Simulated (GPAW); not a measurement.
# Si K ELNES/XANES of SiC (Moissanite, P6_3mc) from DFT, part 2 of 4

How does the Si K edge of SiC (Moissanite, P6_3mc) move when the bonds are compressed or stretched?

GPAW 26.7.0; X-ray absorption from dipole matrix elements to empty bands, plane-wave PAW LDA.

So far. Step 2 (Ground state of the crystal): The mesh shows a gap of 2.20 eV, so the hole is first treated in a charged cell, without the excited electron.

## 4. Spectrum with FCH, Si atom 1

The holes are 5.9 Å apart. In GPAW the data set carries the hole's charge, so charge=0 means a charged cell and charge=-1 a neutral one. The excited electron is left out and a uniform background balances the charge. After the field has converged, empty bands are computed with the density fixed and the dipole matrix elements are summed.

The absorber has 3 C at 1.87 Å and 1 C at 1.94 Å (distorted tetrahedral, site symmetry 3m).

Contents of xas.py:

```python
import numpy as np
from ase import Atoms
from ase.parallel import parprint, paropen
from gpaw import GPAW, PW, FermiDirac, Mixer, MixerDif, setup_paths
from gpaw.test import gen
setup_paths.insert(0, '.')
gen('Si', name='fch1s', xcname='LDA', corehole=(1, 0, 1), write_xml=True)
from gpaw.mpi import world
world.barrier()

atoms = Atoms('Si8C8',
    cell=[[-3.076, 0, -5.048],
     [3.076, 0, -5.048],
     [3.076, -5.32778828, 0]],
    scaled_positions=[[0.41666667, 0.08333333, 0.83333333],
     [0.41666667, 0.08333333, 0.33333333],
     [0.91666667, 0.58333333, 0.83333333],
     [0.91666667, 0.58333333, 0.33333333],
     [0.83333333, 0.16666667, 0.66666667],
     [0.83333333, 0.16666667, 0.16666667],
     [0.33333333, 0.66666667, 0.66666667],
     [0.33333333, 0.66666667, 0.16666667],
     [0.22416667, 0.89083333, 0.83333333],
     [0.22416667, 0.89083333, 0.33333333],
     [0.72416667, 0.39083333, 0.83333333],
     [0.72416667, 0.39083333, 0.33333333],
     [0.64083333, 0.97416667, 0.66666667],
     [0.64083333, 0.97416667, 0.16666667],
     [0.14083333, 0.47416667, 0.66666667],
     [0.14083333, 0.47416667, 0.16666667]],
    pbc=True)
atoms.calc = calc = GPAW(legacy_gpaw=True, mode=PW(430, force_complex_dtype=True), xc='LDA', setups={0: 'fch1s'},
    kpts={'size': (4, 4, 4), 'gamma': True}, occupations=FermiDirac(0.02),
    charge=0, mixer=Mixer(0.1, 5, 50), maxiter=150,
    convergence={'density': 0.0001, 'eigenstates': 1e-6}, txt='scf.txt')
energy = atoms.get_potential_energy() + calc.get_reference_energy()
ef = calc.get_fermi_level()
out = dict(energy=energy, fermi=ef, forces=atoms.get_forces().tolist())
parprint(f'all-electron energy {energy:.4f} eV, Fermi level {ef:.4f} eV')
ev = np.array([[calc.get_eigenvalues(k, s) for k in range(len(calc.get_ibz_k_points()))] for s in range(calc.get_number_of_spins())])
out['homo'], out['lumo'], out['counts'] = ev[ev < ef].max(), ev[ev > ef].min(), sorted(set((ev < ef).sum((0, 2)).tolist()))
out['filled'] = (ev[:, 0] < ef).sum(1).tolist()

from ase.units import Ha
from gpaw.xas import dipole_matrix_elements
nb = int(calc.get_number_of_electrons() / 2) + 101
top, nb = nb, nb + 8 + nb // 12
nscf = calc.fixed_density(kpts={'size': (5, 5, 5), 'gamma': True}, nbands=nb,
    convergence={'bands': top, 'eigenstates': 5e-3}, maxiter=60, txt='nscf.txt')
cell = atoms.cell.array
ops = [cell.T @ U.T @ np.linalg.inv(cell.T) for U in nscf.wfs.kd.symmetry.op_scc]
filled = [32]  # bands filled in the ground state, by spin
E = np.arange(-6, 34, 0.1)
fwhm = np.interp(E, [4, 25], [0.9, 3.5])
Y, X, zero, highest = 0, 0, 1e9, 1e9
for spin in range(nscf.get_number_of_spins()):
    wfs = nscf.wfs
    mine = wfs.bd.get_slice()  # this rank's bands
    A = dipole_matrix_elements(wfs.setups[0])
    eps = np.zeros((wfs.kd.nibzkpts, nb))
    d = np.zeros((3, A.shape[1], wfs.kd.nibzkpts, nb), complex)
    for kpt in wfs.kpt_u:
        if kpt.s == spin and 0 in kpt.P_ani:
            eps[kpt.k, mine] = kpt.eps_n * Ha
            d[:, :, kpt.k, mine] = (kpt.weight * wfs.nspins / 2) ** 0.5 * np.inner(A, kpt.P_ani[0])
    world.sum(eps)
    world.sum(d)
    T = np.einsum('amkn,bmkn->abkn', d, d.conj()).real
    T = sum(np.einsum('ai,ijkn,bj->abkn', R, T, R) for R in ops) / len(ops)
    empty = np.ones_like(eps, bool) & (np.arange(nb) >= filled[spin])
    zero, highest = min(zero, eps[empty].min()), min(highest, eps[:, top - 1].min())
    lines = [(eps, T, empty)] if spin == 0 else lines + [(eps, T, empty)]
for eps, T, empty in lines:
    f = np.einsum('aakn->akn', T).reshape(3, -1)
    x = eps.ravel() - zero
    w = np.interp(x, E, fwhm) / 2.35482
    g = np.exp(-0.5 * ((E[:, None] - x) / w) ** 2) / (w * (2 * np.pi) ** 0.5)
    Y = Y + (f * empty.ravel()) @ g.T
    X = X + (f * ~empty.ravel()) @ g.T
out.update(E=E.round(2).tolist(), xas=Y.tolist(), xes=X.tolist(), zero=zero, valid=highest - zero, nk=len(eps), nb=nb)
for i in range(0, len(E), 10):
    parprint(f'{E[i]:7.2f}', *(f'{v:10.3e}' for v in Y[:, i]))
import json
with paropen('out.json', 'w') as f:
    json.dump(out, f)
```

Launch:

```bash
$ OMP_NUM_THREADS=1 mpirun -n 4 gpaw python xas.py
```

Numbers of over 12 decimals in the logs are rounded to 6 here.

The log of the run:

```text
Input parameters:
  convergence: {density: 0.0001,
                eigenstates: 1e-06}
  kpts: {gamma: True,
         size: (4, 4, 4)}
  maxiter: 150
  mixer: {backend: pulay,
          beta: 0.1,
          method: separate,
          nmaxold: 5,
          weight: 50}
  mode: {ecut: 430.0,
         force_complex_dtype: True,
         name: pw}
  occupations: {fixmagmom: False,
                name: fermi-dirac,
                width: 0.02}
  setups: {0: fch1s}

Initialize ...

[... PAW data sets ...]

Reference energy: -69166.534290  # eV

Spin-paired calculation

[... convergence settings ...]
Symmetries present (total): 1
  [... symmetry matrices ...]

64 k-points: 4 x 4 x 4 Monkhorst-Pack grid + [1/8,1/8,1/8]
36 k-points in the irreducible part of the Brillouin zone
       k-points in crystal coordinates                weights
   0:     0.00000000    0.00000000    0.00000000          1/64
   1:     0.00000000    0.00000000    0.25000000          2/64
   2:     0.00000000    0.00000000    0.50000000          1/64
   3:     0.00000000    0.25000000   -0.25000000          2/64
   4:     0.00000000    0.25000000    0.00000000          2/64
   5:     0.00000000    0.25000000    0.25000000          2/64
   6:     0.00000000    0.25000000    0.50000000          2/64
   7:     0.00000000    0.50000000    0.00000000          1/64
   8:     0.00000000    0.50000000    0.25000000          2/64
   9:     0.00000000    0.50000000    0.50000000          1/64
          ...
  35:     0.50000000    0.50000000    0.50000000          1/64

Wave functions: Plane wave expansion
  Cutoff energy: 430.000 eV
  Number of coefficients (min, max): 3314, 3371
  Pulay-stress correction: 0.000000 eV/Ang^3 (de/decut=0.000000)
  Using FFTW library
  Wavefunction extrapolation:
    Improved wavefunction reuse through dual PAW basis

Occupation numbers: Fermi-Dirac:
  width: 0.0200  # eV

Eigensolver
   Davidson(niter=2)

Densities:
  Coarse grid: 30*30*30 grid
  Fine grid: 60*60*60 grid
  Total Charge: 1.000000

Density mixing:
  Method: separate
  Backend: pulay
  Linear mixing parameter: 0.1
  old densities: 5
  Width of damping distribution: 1.1
  Damping of long wavelength oscillations: 50

[... Hamiltonian set-up ...]
Number of atoms: 16
Number of atomic orbitals: 64
Number of bands in calculation: 43
Number of valence electrons: 64
Bands to converge: occupied

... initialized

Initializing position-dependent things.

Density initialized from atomic densities
Creating initial wave functions:
  43 bands from LCAO basis set

             Si
                 C
               Si  C
          Si     Si
             C      C
            Si     Si
               C      C
             Si  C
               Si
                   C

Atomic positions and initial magnetic moments

Positions:
   0 Si     1.538000   -4.439824   -2.524000    ( 0.0000,  0.0000,  0.0000)
   1 Si    -0.000000   -1.775929   -2.524000    ( 0.0000,  0.0000,  0.0000)
   2 Si     1.538000   -4.439824   -7.572000    ( 0.0000,  0.0000,  0.0000)
   3 Si    -0.000000   -1.775929   -7.572000    ( 0.0000,  0.0000,  0.0000)
   4 Si     0.000000   -3.551859   -5.048000    ( 0.0000,  0.0000,  0.0000)
   5 Si    -1.538000   -0.887965   -5.048000    ( 0.0000,  0.0000,  0.0000)
   6 Si     3.076000   -3.551859   -5.048000    ( 0.0000,  0.0000,  0.0000)
[...]
13 C      1.538000   -0.887965   -8.152520    ( 0.0000,  0.0000,  0.0000)
  14 C      3.076000   -3.551859   -3.104520    ( 0.0000,  0.0000,  0.0000)
  15 C      1.538000   -0.887965   -3.104520    ( 0.0000,  0.0000,  0.0000)

Unit cell:
           periodic     x           y           z      points  spacing
  1. axis:    yes   -3.076000    0.000000   -5.048000    30     0.1571
  2. axis:    yes    3.076000    0.000000   -5.048000    30     0.1571
  3. axis:    yes    3.076000   -5.327788    0.000000    30     0.1776

  Lengths:   5.911352   5.911352   6.152000
  Angles:   74.919413 105.080587  62.712101

Effective grid spacing dv^(1/3) = 0.1830

iter:   1  -164.047910
iter:   2  -158.464153   -1.43  -0.57
iter:   3  -150.797460   -0.48  -0.66
iter:   4  -150.675315   -2.41  -1.16
iter:   5  -150.707165   -2.23  -1.34
iter:   6  -150.884211   -1.78  -1.89
iter:   7  -150.659445   -2.27  -1.55
iter:   8  -150.661019   -2.99  -2.24
iter:   9  -150.661726c  -3.16  -2.35
iter:  10  -150.655030c  -3.77  -2.32
iter:  11  -150.655048c  -4.70  -3.15
iter:  12  -150.654974c  -5.27  -3.29
iter:  13  -150.654962c  -5.64  -3.41
iter:  14  -150.654946c  -6.38c -3.62
iter:  15  -150.654948c  -6.80c -3.75
iter:  16  -150.654945c  -7.05c -3.79
iter:  17  -150.654944c  -7.27c -4.00
iter:  18  -150.654944c  -7.98c -4.46c

Converged after 18 iterations.

Dipole moment: (-9.486100, -0.216204, -10.164054) |e|*Ang

Energy contributions relative to reference atoms: (reference = -69166.534290)

Kinetic:        +95.853997
Potential:      -99.483346
External:        +0.000000
XC:            -146.653277
Entropy (-ST):   -0.000000
Local:           -0.372317
SIC:             +0.000000
--------------------------
Free energy:   -150.654944
Extrapolated:  -150.654944

Showing only first 2 kpts
 Kpt  Band  Eigenvalues  Occupancy
  0    30      8.09762    2.00000
  0    31      8.31187    2.00000
  0    32     10.34302    0.00000
  0    33     10.87357    0.00000

  1    30      7.93066    2.00000
  1    31      8.10871    2.00000
  1    32     10.77056    0.00000
[...]
Fermi level: 8.93760

Gap: 1.943 eV
Transition (v -> c):
  (s=0, k=0, n=31, [0.00, 0.00, 0.00]) -> (s=0, k=33, n=32, [0.50, 0.50, 0.00])
Direct/indirect transitions are different
Direct gap: 2.031 eV
Transition at: (s=0, k=0, n=31, [0.00, 0.00, 0.00])

Forces in eV/Ang:
  0 Si    0.00000   -0.07197    0.88797
  1 Si    0.71063    0.46064    1.31221
  2 Si    0.00000   -0.87735    1.46406
  3 Si   -0.71062    0.46064    1.31221
  4 Si    0.66664    0.31650    0.20894
  5 Si   -0.00000    0.06787   -0.01205
  6 Si   -0.66665    0.31650    0.20894
[...]
13 C    -0.00000    1.20685   -0.42545
 14 C    -0.90431   -0.66141   -0.57460
 15 C    -0.00000    0.16173   -0.92510
Scalar-relativistic atomic LDA calculation for Si (Silicon, Z=14)
Core hole in 1s state (1s occupation: 1.0)
450 radial gridpoints.
|------------------------------------------------|
|------------------------------------------------|
[... the atom generator's iteration count ...]

Energy contributions:
-------------------------
Kinetic:     +220.780583
XC:           -16.024777
Potential:   -425.439960
-------------------------
Total:       -220.684154

state      eigenvalue         ekin         rmax
-----------------------------------------------
1s^1.0 :   -70.908741    95.421565        0.072
2s^2.0 :    -6.456485    14.802915        0.434
2p^6.0 :    -4.992185    14.606350        0.356
3s^2.0 :    -0.832237     2.282916        1.576
3p^2.0 :    -0.531202     1.774628        1.742
-----------------------------------------------
(units: Bohr and Hartree)

Generating PAW setup
Kinetic energy of the core from tauc = 213.098295270902
Cutoffs:
rc(s)=2.000
rc(p)=2.000
rc(d)=2.000
rc(vbar)=1.800
rc(comp)=2.000
rc(nct)=2.000

Kinetic energy of the core states: 212.665494
Charge: 1.0
Core electrons: 9.0
Valence electrons: 4.0
Pseudo-core charge: 0.076274
Shape function alpha=2.500
Pseudo-electron charge 4.459138
state    eigenvalue         norm
--------------------------------
3s(2) :    -0.832237     1.189334
*s    :     0.167763
3p(2) :    -0.531202     1.002098
*p    :     0.468798
*d    :     0.000000
--------------------------------

Diagonalizing with gridspacing h=0.050

state   all-electron     PAW
-------------------------------
3s:      -0.832237    -0.832487
3p:      -0.531202    -0.531501
*d:                   -0.147046
*f:                   -0.019078
-------------------------------
all-electron energy -69317.1892 eV, Fermi level 8.9376 eV
[...]
31.00  3.715e-06  3.779e-06  2.472e-06
  32.00  3.100e-06  3.178e-06  2.037e-06
  33.00  2.249e-06  2.293e-06  1.527e-06
```

The job ended after 3.2 min (4 MPI ranks of Arm Neoverse V1, shared host; peak memory 0.52 GiB; 13 min of CPU time).

The Si K spectrum, Si atom 1, full core hole (charged cell) (energy from the lowest empty level; intensity scaled to a mean of 1 over the first 20 eV; polarised curves are means over the symmetry-equivalent atoms):

| E (eV) | isotropic | ε ⊥ c | ε ∥ c |
| --- | --- | --- | --- |
| -2.0 | 0.00 | 0.00 | 0.00 |
| -1.4 | 0.00 | 0.00 | 0.00 |
| -0.8 | 0.00 | 0.00 | 0.01 |
| -0.2 | 0.07 | 0.05 | 0.09 |
| 0.4 | 0.48 | 0.48 | 0.46 |
| 1.0 | 1.12 | 1.12 | 1.14 |
| 1.6 | 1.49 | 1.19 | 2.09 |
| 2.2 | 1.37 | 0.93 | 2.26 |
| 2.8 | 1.23 | 0.87 | 1.96 |
| 3.4 | 1.64 | 1.53 | 1.85 |
| 4.0 | 2.08 | 2.36 | 1.52 |
| 4.6 | 1.77 | 2.08 | 1.16 |
| 5.2 | 1.37 | 1.63 | 0.86 |
| 5.8 | 1.13 | 1.30 | 0.79 |
| 6.4 | 0.97 | 1.06 | 0.81 |
| 7.0 | 0.94 | 0.96 | 0.91 |
| 7.6 | 0.91 | 0.88 | 0.97 |
| 8.2 | 0.88 | 0.87 | 0.92 |
| 8.8 | 0.86 | 0.85 | 0.89 |
| 9.4 | 0.80 | 0.78 | 0.84 |
| 10.0 | 0.73 | 0.72 | 0.74 |
| 10.6 | 0.66 | 0.65 | 0.67 |
| 11.2 | 0.58 | 0.54 | 0.64 |
| 11.8 | 0.51 | 0.45 | 0.64 |
| 12.4 | 0.51 | 0.42 | 0.70 |
| 13.0 | 0.54 | 0.44 | 0.75 |
| 13.6 | 0.56 | 0.47 | 0.75 |
| 14.2 | 0.58 | 0.52 | 0.71 |
| 14.8 | 0.65 | 0.62 | 0.69 |
| 15.4 | 0.78 | 0.81 | 0.74 |
| 16.0 | 1.00 | 1.07 | 0.85 |
| 16.6 | 1.23 | 1.35 | 0.97 |
| 17.2 | 1.36 | 1.53 | 1.03 |
| 17.8 | 1.35 | 1.53 | 1.00 |
| 18.4 | 1.21 | 1.36 | 0.91 |
| 19.0 | 1.00 | 1.11 | 0.78 |
| 19.6 | 0.81 | 0.88 | 0.66 |
| 20.2 | 0.67 | 0.72 | 0.58 |
| 20.8 | 0.59 | 0.62 | 0.53 |
| 21.4 | 0.55 | 0.56 | 0.52 |
| 22.0 | 0.53 | 0.53 | 0.53 |
| 22.6 | 0.52 | 0.50 | 0.55 |
| 23.2 | 0.52 | 0.48 | 0.58 |
| 23.8 | 0.52 | 0.48 | 0.61 |
| 24.4 | 0.53 | 0.48 | 0.65 |
| 25.0 | 0.55 | 0.49 | 0.67 |
| 25.6 | 0.56 | 0.50 | 0.68 |
| 26.2 | 0.57 | 0.51 | 0.68 |

Main maxima below 24 eV (height): 1.8 eV (1.51), 4.1 eV (2.10) and 17.5 eV (1.38). A K edge sees empty p states on the absorber.

The hole costs E(hole) − E(ground) = 1835.12 eV, and the lowest empty level of the hole cell on the spectrum's mesh lies at 10.28 eV, which puts the zero at 1845.40 eV. One term is added: -14.86 eV, since the hole is spin-paired here and a spin-polarised one costs that much less in the free atom (computed apart). The photon energy is then 1830.54 eV. The tabulated edge of the element is 1839 eV. The functional and the charged cell's background leave an error in such absolute values: in the free atom LDA prices this hole 7.8 eV below PBE (computed apart), and PBE is itself good to a few eV.

## 5. Supercell without a hole, the energy reference

The cell changes for the next run, so it gets a reference energy of its own.

The cell differs from the one that the last finished run ended in (a 5.911 → 5.791 Å, b 5.911 → 5.791 Å, c 6.152 → 6.026 Å).

Contents of scf.py:

```python
import numpy as np
from ase import Atoms
from ase.parallel import parprint, paropen
from gpaw import GPAW, PW, FermiDirac, Mixer, MixerDif, setup_paths
from gpaw.test import gen
setup_paths.insert(0, '.')
gen('Si', name='nch1s', xcname='LDA', corehole=(1, 0, 0), write_xml=True)
from gpaw.mpi import world
world.barrier()

atoms = Atoms('Si8C8',
    cell=[[-3.01320687, 0, -4.94495068],
     [3.01320687, 0, -4.94495068],
     [3.01320687, -5.21902739, 0]],
    scaled_positions=[[0.41666667, 0.08333333, 0.83333333],
     [0.41666667, 0.08333333, 0.33333333],
     [0.91666667, 0.58333333, 0.83333333],
     [0.91666667, 0.58333333, 0.33333333],
     [0.83333333, 0.16666667, 0.66666667],
     [0.83333333, 0.16666667, 0.16666667],
     [0.33333333, 0.66666667, 0.66666667],
     [0.33333333, 0.66666667, 0.16666667],
     [0.22416667, 0.89083333, 0.83333333],
     [0.22416667, 0.89083333, 0.33333333],
     [0.72416667, 0.39083333, 0.83333333],
     [0.72416667, 0.39083333, 0.33333333],
     [0.64083333, 0.97416667, 0.66666667],
     [0.64083333, 0.97416667, 0.16666667],
     [0.14083333, 0.47416667, 0.66666667],
     [0.14083333, 0.47416667, 0.16666667]],
    pbc=True)
atoms.calc = calc = GPAW(legacy_gpaw=True, mode=PW(430, force_complex_dtype=True), xc='LDA', setups={0: 'nch1s'},
    kpts={'size': (4, 4, 4), 'gamma': True}, occupations=FermiDirac(0.02),
    charge=0, mixer=Mixer(0.1, 5, 50), maxiter=150,
    convergence={'density': 0.0001, 'eigenstates': 1e-6}, txt='scf.txt')
energy = atoms.get_potential_energy() + calc.get_reference_energy()
ef = calc.get_fermi_level()
out = dict(energy=energy, fermi=ef, forces=atoms.get_forces().tolist())
parprint(f'all-electron energy {energy:.4f} eV, Fermi level {ef:.4f} eV')
ev = np.array([[calc.get_eigenvalues(k, s) for k in range(len(calc.get_ibz_k_points()))] for s in range(calc.get_number_of_spins())])
out['homo'], out['lumo'], out['counts'] = ev[ev < ef].max(), ev[ev > ef].min(), sorted(set((ev < ef).sum((0, 2)).tolist()))
out['filled'] = (ev[:, 0] < ef).sum(1).tolist()
import json
with paropen('out.json', 'w') as f:
    json.dump(out, f)
```

Launch:

```bash
$ OMP_NUM_THREADS=1 mpirun -n 4 gpaw python scf.py
```

The log of the run:

```text
Input parameters:
  convergence: {density: 0.0001,
                eigenstates: 1e-06}
  kpts: {gamma: True,
         size: (4, 4, 4)}
  maxiter: 150
  mixer: {backend: pulay,
          beta: 0.1,
          method: separate,
          nmaxold: 5,
          weight: 50}
  mode: {ecut: 430.0,
         force_complex_dtype: True,
         name: pw}
  occupations: {fixmagmom: False,
                name: fermi-dirac,
[...]
--------------------------------
3s(2) :    -0.399754     1.114161
*s    :     0.600246
3p(2) :    -0.152955     1.005401
*p    :     0.847045
*d    :     0.000000
--------------------------------

Diagonalizing with gridspacing h=0.050

state   all-electron     PAW
-------------------------------
3s:      -0.399754    -0.399911
3p:      -0.152955    -0.153089
*d:                    0.032715
*f:                    0.069217
-------------------------------
all-electron energy -71152.0008 eV, Fermi level 9.7848 eV
[key lines of the parts left out:]
Converged after 17 iterations.
Dipole moment: (-9.056861, -0.000010, -10.518096) |e|*Ang
Free energy:   -131.875027
Fermi level: 9.78483
```

The job ended after 44 s (4 MPI ranks; peak memory 0.27 GiB).

Reference energy: -71152.001 eV with the cores included.

## 6. Spectrum with FCH, Si atom 1

Shorter bonds are expected to push antibonding states and scattering resonances up, and longer ones down; the cell is scaled to test that.

Changed against the first core-hole run: volume scale from 1 to 0.94.

xas.py: that of step 4 with these lines changed.

```diff
@@ -11,5 +11,5 @@
 atoms = Atoms('Si8C8',
-    cell=[[-3.076, 0, -5.048],
-     [3.076, 0, -5.048],
-     [3.076, -5.32778828, 0]],
+    cell=[[-3.01320687, 0, -4.94495068],
+     [3.01320687, 0, -4.94495068],
+     [3.01320687, -5.21902739, 0]],
     scaled_positions=[[0.41666667, 0.08333333, 0.83333333],
@@ -45,3 +45,3 @@
 from gpaw.xas import dipole_matrix_elements
-nb = int(calc.get_number_of_electrons() / 2) + 101
+nb = int(calc.get_number_of_electrons() / 2) + 95
 top, nb = nb, nb + 8 + nb // 12
```

Launch:

```bash
$ OMP_NUM_THREADS=1 mpirun -n 4 gpaw python xas.py
```

The log of the run:

```text
Input parameters:
  convergence: {density: 0.0001,
                eigenstates: 1e-06}
  kpts: {gamma: True,
         size: (4, 4, 4)}
  maxiter: 150
  mixer: {backend: pulay,
          beta: 0.1,
          method: separate,
          nmaxold: 5,
          weight: 50}
  mode: {ecut: 430.0,
         force_complex_dtype: True,
         name: pw}
  occupations: {fixmagmom: False,
                name: fermi-dirac,
[...]
*p    :     0.468798
*d    :     0.000000
--------------------------------

Diagonalizing with gridspacing h=0.050

state   all-electron     PAW
-------------------------------
3s:      -0.832237    -0.832487
3p:      -0.531202    -0.531501
*d:                   -0.147046
*f:                   -0.019078
-------------------------------
all-electron energy -69317.8007 eV, Fermi level 9.6511 eV
[...]
32.00  3.312e-06  3.308e-06  2.181e-06
  33.00  2.413e-06  2.446e-06  1.476e-06
[key lines of the parts left out:]
Converged after 15 iterations.
Dipole moment: (-9.297848, -0.241800, -9.778747) |e|*Ang
Free energy:   -151.266363
Fermi level: 9.65115
```

Wall time 2.7 min (4 MPI ranks); peak memory 0.49 GiB.

| E (eV) | first run | this run |
| --- | --- | --- |
| -2.0 | 0.00 | 0.00 |
| -1.0 | 0.00 | 0.00 |
| 0.0 | 0.15 | 0.16 |
| 1.0 | 1.12 | 1.04 |
| 2.0 | 1.47 | 1.39 |
| 3.0 | 1.32 | 1.19 |
| 4.0 | 2.08 | 1.92 |
| 5.0 | 1.46 | 1.60 |
| 6.0 | 1.06 | 1.17 |
| 7.0 | 0.94 | 0.98 |
| 8.0 | 0.89 | 0.91 |
| 9.0 | 0.84 | 0.86 |
| 10.0 | 0.73 | 0.82 |
| 11.0 | 0.61 | 0.71 |
| 12.0 | 0.51 | 0.55 |
| 13.0 | 0.54 | 0.51 |
| 14.0 | 0.57 | 0.53 |
| 15.0 | 0.68 | 0.55 |
| 16.0 | 1.00 | 0.71 |
| 17.0 | 1.33 | 1.08 |
| 18.0 | 1.32 | 1.39 |
| 19.0 | 1.00 | 1.35 |
| 20.0 | 0.71 | 1.05 |
| 21.0 | 0.57 | 0.77 |
| 22.0 | 0.53 | 0.63 |
| 23.0 | 0.52 | 0.58 |
| 24.0 | 0.53 | 0.56 |
| 25.0 | 0.55 | 0.57 |

The scaled spectrum changes by 15 % r.m.s. The highest intensity below 16 eV goes from 4.1 eV (2.10) to 4.3 eV (2.06).

The photon energy of the zero moves by -0.04 eV.

[end of part 2 of 4]

[Banner, clock and machine lines of the logs are left out without a mark of their own.]

[Logs are printed without paths, hosts, clocks, repeated set-up lines and the standing remarks that a program may print on its own settings, such as how far it seeks lower states.]

[Hosts, paths, dates, database ids (printed as entryN), source tags and the programs' standing remarks are cut or masked in the printed files.]

[Lists of maxima count a maximum above −3 eV only where it reaches 4 % of the highest in the window and stands out from its surroundings by 2 % of it (1.5 % where it reaches 55 %); shoulders and weaker maxima are passed over, and of the rest the first, up to two pre-edge ones and the few strongest are named.]
